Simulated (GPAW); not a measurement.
# CrGe2N4 monolayer in an electric field, part 2 of 2

Aim: the dipole that a field along the normal induces in CrGe2N4 monolayer.

GPAW 26.7.0; GPAW, PAW setups; layer in a repeated cell with vacuum, relaxation of atoms and in-plane cell (the session's first sound run).

So far. Step 5 (In a field): The dipole is now -0.0346 e Å, against 0.0014 in the run without a field.

### 8. Field on

Level of this step: GPAW, PAW setups; slab in vacuum (GPAW).

Contents of run.py:

```python
import json
import numpy as np
from ase import Atoms
from gpaw import GPAW, PW
from gpaw.external import ConstantElectricField

slab = Atoms(
    ['N', 'Ge', 'N', 'Cr', 'N', 'Ge', 'N'],
    positions=[
        [-0.00000, 0.00000, 8.00000],
        [-0.00000, 1.69131, 8.70904],
        [-0.00000, 1.69131, 10.60282],
        [-0.00000, -0.00000, 11.73759],
        [-0.00000, 1.69131, 12.87236],
        [-0.00000, 1.69131, 14.76615],
        [-0.00000, 0.00000, 15.47519]],
    cell=[[2.92943, -0.0, 0.0], [-1.46471, 2.53696, 0.0], [0.0, 0.0, 23.4752]],
    pbc=[True, True, False])

slab.calc = GPAW(mode=PW(500), xc='PBE', kpts={'size': (12, 12, 1), 'gamma': True},
                 occupations={'name': 'fermi-dirac', 'width': 0.05}, nbands='200%',
                 convergence={'density': 1e-05}, maxiter=200,
                 poissonsolver={'dipolelayer': 'xy'},
                 external=ConstantElectricField(0.1, [0, 0, 1]),
                 symmetry={'tolerance': 1e-3}, txt='slab.txt')
result = {}
energy = slab.get_potential_energy()
fermi = slab.calc.get_fermi_level()
v = slab.calc.get_electrostatic_potential().mean((0, 1)) - fermi
n = slab.calc.get_pseudo_density().mean((0, 1))
L = slab.cell[2, 2]
z = np.arange(len(v)) * L / len(v)
low, high = slab.positions[:, 2].min(), slab.positions[:, 2].max()
below, above = np.interp([low - 5.8, high + 5.8], z, v)
slopes = [np.interp(x, z, np.gradient(v, z)) for x in (low - 5.8, high + 5.8)]
eps = np.array([[slab.calc.get_eigenvalues(k, s) for k in range(len(slab.calc.get_ibz_k_points()))]
                for s in range(slab.calc.get_number_of_spins())]) - fermi
top, bottom = eps[eps < 0].max(), eps[eps > 0].min()
dipole = slab.get_dipole_moment()[2]
print(f'energy {energy:.4f} eV, Fermi level {fermi:.4f} eV, dipole {dipole:.5f} e A')
print(f'potential 5.8 A off the faces, from the Fermi level: lower {below:.4f} eV, upper {above:.4f} eV')
print(f'slope of the potential there: lower {slopes[0]:.5f}, upper {slopes[1]:.5f} eV/A')
print(f'nearest levels on the mesh: {top:.4f} and {bottom:.4f} eV')
print('magnetic moment', round(slab.get_magnetic_moment(), 3))
result.update(energy=energy, fermi=fermi, dipole=dipole, below=below, above=above, slopes=slopes, edges=[top, bottom],
              z=z.tolist(), v=v.tolist(), n=n.tolist(), positions=slab.positions.tolist(),
              forces=slab.get_forces(apply_constraint=False).tolist(), moments=slab.get_magnetic_moments().tolist())
json.dump(result, open('result.json', 'w'))
```

Command:

```sh
$ OMP_NUM_THREADS=1 OPENBLAS_NUM_THREADS=1 python run.py
```

Log:

```text
energy -49.8203 eV, Fermi level 0.3814 eV, dipole 0.03459 e A
potential 5.8 A off the faces, from the Fermi level: lower 6.2791 eV, upper 5.4370 eV
slope of the potential there: lower -0.00098, upper 0.00098 eV/A
nearest levels on the mesh: -0.1733 and 0.1269 eV
magnetic moment 0.0
```

Run time: 6.3 min. Hardware: 1 thread of Intel Xeon Platinum 8259CL at 2.50GHz (Skylake/Cascade Lake), shared host; peak memory 0.53 GiB.

The electrostatic potential energy of an electron (without an applied field's), less the Fermi level, planar mean oscillates, so the rows of the table below give means over windows of 1.22 Å about each position, cut where the curve ends. Its maxima inside the range that stand out by 2 % of the span (Å: eV): 9.9: 0.576, 11.1: -6.89, 12.4: -7.02, 13.5: 0.236. Its minima: 8.6: -23.6, 10.6: -12.3, 11.7: -17.9, 12.9: -12.5, 14.8: -24.2.

The electrostatic potential energy of an electron (without an applied field's), less the Fermi level, planar mean by z; means over each step:

| z (Å) | electrostatic potential energy of an electron (without an applied field's), less the Fermi level, planar mean (eV) |
| --- | --- |
| 0.61 | 6.21 |
| 1.83 | 6.28 |
| 3.05 | 6.28 |
| 4.27 | 6.28 |
| 5.49 | 6.26 |
| 6.71 | 5.44 |
| 7.93 | -12.1 |
| 9.15 | -12.3 |
| 10.37 | -5.48 |
| 11.59 | -12.9 |
| 12.81 | -7.64 |
| 14.03 | -7.01 |
| 15.25 | -18.4 |
| 16.47 | 3.19 |
| 17.69 | 5.39 |
| 18.91 | 5.43 |
| 20.13 | 5.44 |
| 21.35 | 5.44 |
| 22.57 | 5.44 |

The dipole is now 0.0346 e Å, against 0.0014 in the run without a field.

### 9. Field on

Edit run.py of step 8 so:

```diff
@@ -23,3 +23,3 @@
                  poissonsolver={'dipolelayer': 'xy'},
-                 external=ConstantElectricField(0.1, [0, 0, 1]),
+                 external=ConstantElectricField(0.2, [0, 0, 1]),
                  symmetry={'tolerance': 1e-3}, txt='slab.txt')
```

Log:

```text
energy -49.8255 eV, Fermi level 0.3809 eV, dipole 0.06916 e A
potential 5.8 A off the faces, from the Fermi level: lower 6.7010 eV, upper 5.0171 eV
slope of the potential there: lower -0.00098, upper 0.00098 eV/A
nearest levels on the mesh: -0.1732 and 0.1267 eV
magnetic moment 0.0
```

The job ended after 6.8 min (1 thread; peak memory 0.53 GiB).

The electrostatic potential energy of an electron (without an applied field's), less the Fermi level, planar mean oscillates, so the rows of the table below give means over windows of 1.13 Å about each position, cut where the curve ends. Its maxima inside the range that stand out by 2 % of the span (Å: eV): 0.6: 6.70, 9.9: 0.751, 11.0: -6.82, 12.4: -7.08, 13.5: 0.0696. Its minima: 8.6: -23.3, 10.6: -12.2, 11.7: -17.9, 12.9: -12.6, 14.8: -24.4.

Electrostatic potential energy of an electron (without an applied field's), less the Fermi level, planar mean against z; means over each step:

z (Å), electrostatic potential energy of an electron (without an applied field's), less the Fermi level, planar mean (eV) and a bar from the least value:
```
     0.56        6.6 ##############################
     1.69        6.7 ##############################
     2.82        6.7 ##############################
     3.95        6.7 ##############################
     5.08        6.7 ##############################
     6.21        6.5 ##############################
     7.34        0.3 #######################
     8.47      -19.9 
     9.60       -3.6 ##################
    10.73       -8.1 #############
    11.86      -13.3 #######
    12.99       -6.7 ###############
    14.12       -8.8 #############
    15.25      -19.0 #
    16.38        2.3 #########################
    17.52        5.0 ############################
    18.64        5.0 ############################
    19.77        5.0 ############################
    20.90        5.0 ############################
    22.04        5.0 ############################
    23.16        5.1 ############################
```

The dipole is now 0.0692 e Å, against 0.0014 in the run without a field.

### 10. In a field

Edit run.py of step 9 so:

```diff
@@ -23,3 +23,3 @@
                  poissonsolver={'dipolelayer': 'xy'},
-                 external=ConstantElectricField(0.2, [0, 0, 1]),
+                 external=ConstantElectricField(0.3, [0, 0, 1]),
                  symmetry={'tolerance': 1e-3}, txt='slab.txt')
```

Log:

```text
energy -49.8341 eV, Fermi level 0.3800 eV, dipole 0.10379 e A
potential 5.8 A off the faces, from the Fermi level: lower 7.1243 eV, upper 4.5972 eV
slope of the potential there: lower -0.00098, upper 0.00098 eV/A
nearest levels on the mesh: -0.1729 and 0.1265 eV
magnetic moment 0.0
```

It took 7.5 min on 1 thread; peak memory 0.53 GiB.

The electrostatic potential energy of an electron (without an applied field's), less the Fermi level, planar mean oscillates, so the rows of the table below give means over windows of 0.5 Å about each position, cut where the curve ends. Its maxima inside the range that stand out by 2 % of the span (Å: eV): 0.56: 7.13, 9.86: 0.926, 10.99: -6.75, 12.39: -7.14, 13.52: -0.0974. Its minima: 8.64: -23.1, 10.61: -12.1, 11.74: -17.9, 12.86: -12.7, 14.84: -24.7.

Electrostatic potential energy of an electron (without an applied field's), less the Fermi level, planar mean against z; means over each step:

| z (Å) | electrostatic potential energy of an electron (without an applied field's), less the Fermi level, planar mean (eV) |
| --- | --- |
| 0.0 | 6.32 |
| 0.5 | 7.05 |
| 1.0 | 7.13 |
| 1.5 | 7.12 |
| 2.0 | 7.12 |
| 2.5 | 7.12 |
| 3.0 | 7.12 |
| 3.5 | 7.12 |
| 4.0 | 7.12 |
| 4.5 | 7.12 |
| 5.0 | 7.12 |
| 5.5 | 7.11 |
| 6.0 | 7.06 |
| 6.5 | 6.86 |
| 7.0 | 5.74 |
| 7.5 | -0.275 |
| 8.0 | -15.5 |
| 8.5 | -21.1 |
| 9.0 | -16.1 |
| 9.5 | -3.11 |
| 10.0 | 0.00666 |
| 10.5 | -8.86 |
| 11.0 | -7.91 |
| 11.5 | -14.3 |
| 12.0 | -14.0 |
| 12.5 | -8.44 |
| 13.0 | -9.20 |
| 13.5 | -0.834 |
| 14.0 | -4.78 |
| 14.5 | -18.3 |
| 15.0 | -22.7 |
| 15.5 | -17.0 |
| 16.0 | -1.96 |
| 16.5 | 3.44 |
| 17.0 | 4.38 |
| 17.5 | 4.55 |
| 18.0 | 4.58 |
| 18.5 | 4.59 |
| 19.0 | 4.59 |
| 19.5 | 4.59 |
| 20.0 | 4.60 |
| 20.5 | 4.60 |
| 21.0 | 4.60 |
| 21.5 | 4.60 |
| 22.0 | 4.60 |
| 22.5 | 4.60 |
| 23.0 | 4.70 |

The dipole is now 0.104 e Å, against 0.0014 in the run without a field.

### 11. The series

The members are put on one axis.

This step: induced dipole against applied field (GPAW 26.7.0).

Table of dipole along the normal by field:

| field (V/Å) | dipole along the normal (e·Å) |
| --- | --- |
| -0.200 | -0.0692 |
| -0.100 | -0.0346 |
| -0.050 | -0.0173 |
| 0.000 | 0.00135 |
| 0.050 | 0.0173 |
| 0.100 | 0.0346 |
| 0.200 | 0.0692 |
| 0.300 | 0.104 |

### 12. A changed run

One more run, with changed settings.

This step: GPAW, PAW setups; slab in vacuum (GPAW 26.7.0).

Edit run.py of step 10 so:

```diff
@@ -4,3 +4,2 @@
 from gpaw import GPAW, PW
-from gpaw.external import ConstantElectricField
 
@@ -17,3 +16,3 @@
     cell=[[2.92943, -0.0, 0.0], [-1.46471, 2.53696, 0.0], [0.0, 0.0, 23.4752]],
-    pbc=[True, True, False])
+    pbc=[True, True, True])
 
@@ -21,5 +20,4 @@
                  occupations={'name': 'fermi-dirac', 'width': 0.05}, nbands='200%',
-                 convergence={'density': 1e-05}, maxiter=200,
+                 convergence={'density': 1e-05}, maxiter=50,
                  poissonsolver={'dipolelayer': 'xy'},
-                 external=ConstantElectricField(0.3, [0, 0, 1]),
                  symmetry={'tolerance': 1e-3}, txt='slab.txt')
```

Log:

```text
AssertionError
```

Elapsed: 1.5 s, on 1 thread; peak memory 0.15 GiB.

The program refused the input before any cycle.

The fault put into the input: a dipole layer in a cell that repeats along the normal (pbc_z = true).

### 13. Results

```yaml
work_function_upper_and_lower_face: 5.861 and 5.855 eV
dipole_along_the_normal: 0.0014 e Å, near the numerical noise
induced_dipole_per_field: 0.346 e Å per V/Å
out_of_plane_polarisability_per_area_alpha_eps_0_a: 8.42 Å
```

What this shows: The field induces 0.346 e Å per V/Å, a polarisable thickness α/(ε0 A) of 8.42 Å beside 7.48 Å between the outermost nuclei. A perfect conductor would give the distance between its two image planes; a dielectric of thickness t gives t(1 - 1/ε). The induced dipole is linear in the field over this range. The small printed dipole stands for a step of -33 meV from the lower to the upper face, and the probes find 6.4 meV; values this small are near the numerical noise of both. The runs had no spin polarisation, so a magnetic state, which thin layers of d-metal atoms can have, wasn't tested. The layer's cell and atoms come from the relaxation; spin-orbit coupling and temperature are left out.

[Logs are printed without paths, hosts, clocks, repeated set-up lines and the standing remarks that a program may print on its own settings, such as how far it seeks lower states.]

[Hosts, paths, dates, database ids (printed as entryN), source tags and the programs' standing remarks are cut or masked in the printed files.]
